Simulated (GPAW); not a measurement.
## B chain with an N atom bridging one bond: current against bias, fitted and tested on a withheld row

System: B chain with an N atom bridging one bond, 12 B and 1 N in the cell. Cell as run: a = 9.000, b = 9.000, c = 18.800 Å, angles 90.0, 90.0, 90.0°, 13 atoms. From the study “Ballistic transport through a B chain with an N atom bridging one bond, cheap and dear”.

Method: GPAW LCAO, PAW setups; Landauer transmission from Green's functions with principal layers (ASE), zero bias; GPAW LCAO, PAW setups; Landauer transmission from Green's functions with principal layers (ASE), zero bias (GPAW 26.7.0). Settings shared by all rows: DZP basis, PBE, grid spacing 0.18 Å, smearing width 0.1 eV, energies (-2, 2, 0.05) eV, broadening 0.0001 eV, 1×1×4 SCF mesh, 18 k-points along the leads, period 6.2 Å, temperature 300 K. The geometry was built from estimated bond lengths and not relaxed, so the numbers describe this model structure. The run had no spin polarisation, so a magnetic state, which chains and small molecules with open shells often have, wasn't tested. The currents use the zero-bias T(E) throughout, which holds only while the bias is small against the distance to the nearest feature.

Current through one cell, from the zero-bias transmission. not self-consistent under bias; the bias window is split evenly.

The table, with one value held back:

```csv
bias (V),current (μA)
0.1,11.3
0.2,22.5
0.5,55.5
1,?
1.5,141.7
2,162.1
```

Choose a law, fit it, and give the withheld current (bias = 1 V).

**Law.** With a transmission fixed at zero bias and a window split evenly, the current is odd in the bias: the first term is the conductance and the next ones follow the change of the transmission across the window. In symbols, I = c1 V + c3 V³ + c5 V⁵, with current in μA.

**Fit.** Least squares on 5 rows gives c1 = 113.099, c3 = -8.6253 and c5 = 0.15326.

```csv
bias (V),computed,fit,computed − fit
0.1,11.3,11.30,0.00
0.2,22.5,22.55,-0.05
0.5,55.5,55.48,0.02
1.5,141.7,141.70,0.00
2,162.1,162.10,0.00
```

In this fit the linear term is a conductance of 1.46 G₀ (G₀ = 77.48 μS).

**Prediction.** At bias = 1 V the law predicts 104.63 μA. The computed value is 105.2 μA, 0.57 above the prediction (0.5 % of it). The row lies between fitted rows, so this is an interpolation. The miss is 23 times the rms residual of the fit, 0.03.

Cost of the run (GPAW, transmission, PBE, LCAO, B12N, 13 atoms, k-mesh 1×1×4, basis dzp, transverse mesh 1×1): 63 s of wall time on 1 thread of Intel Xeon 6975P-C (Granite Rapids), shared host.

[Logs are printed without paths, hosts, clocks, repeated set-up lines and the standing remarks that a program may print on its own settings, such as how far it seeks lower states.]

[Hosts, paths, dates, database ids (printed as entryN), source tags and the programs' standing remarks are cut or masked in the printed files.]
